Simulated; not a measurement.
## SnPb (model cell, started as NiAs type), mode at q = (0.333, 0.333, 0) of 24.7i cm⁻¹, pattern of space group no. 176: energy from the parent against largest atomic shift, fitted and tested on a withheld row

System: SnPb (model cell, started as NiAs type), mode at q = (0.333, 0.333, 0) of 24.7i cm⁻¹, pattern of space group no. 176, 6 Pb and 6 Sn in the cell. Cell as run: a = 7.112, b = 7.112, c = 8.024 Å, angles 90.0, 90.0, 60.0°, 12 atoms. From the study “What SnPb (model cell, started as NiAs type) distorts into”.

Method: DFT LDA, scalar-relativistic, plane waves, PAW; PAW set soft_1. Settings shared by all rows: cutoff 420 eV, Methfessel-Paxton occupations, smearing width 0.2 eV. Each path keeps the symmetry of its pattern, so a lower phase may lie along a pattern not tried. Spin-orbit coupling is left out, which can matter for the heavy elements here. The starting cell was built on a prototype and not taken from a measurement, so the phase need not exist.

The table, with one value held back:

```tsv
largest atomic shift (Å)	energy from the parent (meV/atom)
0	0.00
0.04	-0.23
0.08	?
0.14	-2.62
0.22	-5.82
0.32	-9.80
0.45	-9.59
0.6	19.77
```

**Question.** Choose a law, fit it, and give the withheld energy from the parent (largest atomic shift = 0.08 Å).

**Law.** Measured from the parent, where it is zero, the energy is expanded in even powers of the amplitude, as for a mode whose two signs are alike. In symbols, E = c2 u² + c4 u⁴ + c6 u⁶, with energy from the parent in meV/atom.

**Fit.** Least squares on 6 rows gives c2 = -135.291, c4 = 315.29 and c6 = 591.756.

```tsv
largest atomic shift (Å)	computed	fit	computed − fit
0.04	-0.23	-0.216	-0.014
0.14	-2.62	-2.526	-0.094
0.22	-5.82	-5.742	-0.078
0.32	-9.80	-9.912	0.112
0.45	-9.59	-9.554	-0.036
0.6	19.77	19.766	0.004
```

The quadratic term is negative, so the parent is unstable along this mode; the fit's minimum lies at u = 0.388 Å, 11.2 meV/atom down.

**Prediction.** At largest atomic shift = 0.08 Å the law predicts -0.853 meV/atom. The computed value is -0.90 meV/atom, 0.047 below the prediction. The row lies between fitted rows, so this is an interpolation. The miss is smaller than the rms residual of the fit, 0.070.

Wall times in the study that this comes from, which may hold more runs than are used here (LDA, SnPb, cutoff 420 eV), all on 4 threads of Arm Neoverse V1, shared host:

| run | atoms | k-mesh | q-mesh | runs | wall time |
| --- | --- | --- | --- | --- | --- |
| SCF | 4 | 6×6×4 | – | 1 | 1.1 s |
| cell relaxation | 4 | 6×6×4 | – | 1 | 6.4 s |
| cell relaxation | 4 | 12×12×6 | – | 2 | 19 to 44 s each |
| DFPT phonons | 4 | 12×12×6 | – | 1 | 2.1 min |
| DFPT phonons | 4 | 12×12×6 | 3×3×2 | 1 | 26 min |
| SCF | 12 | 6×6×6 | – | 8 | 13 to 19 s each |

[Logs are printed without paths, hosts, clocks, repeated set-up lines and the standing remarks that a program may print on its own settings, such as how far it seeks lower states.]

[Hosts, paths, dates, database ids (printed as entryN), source tags and the programs' standing remarks are cut or masked in the printed files.]
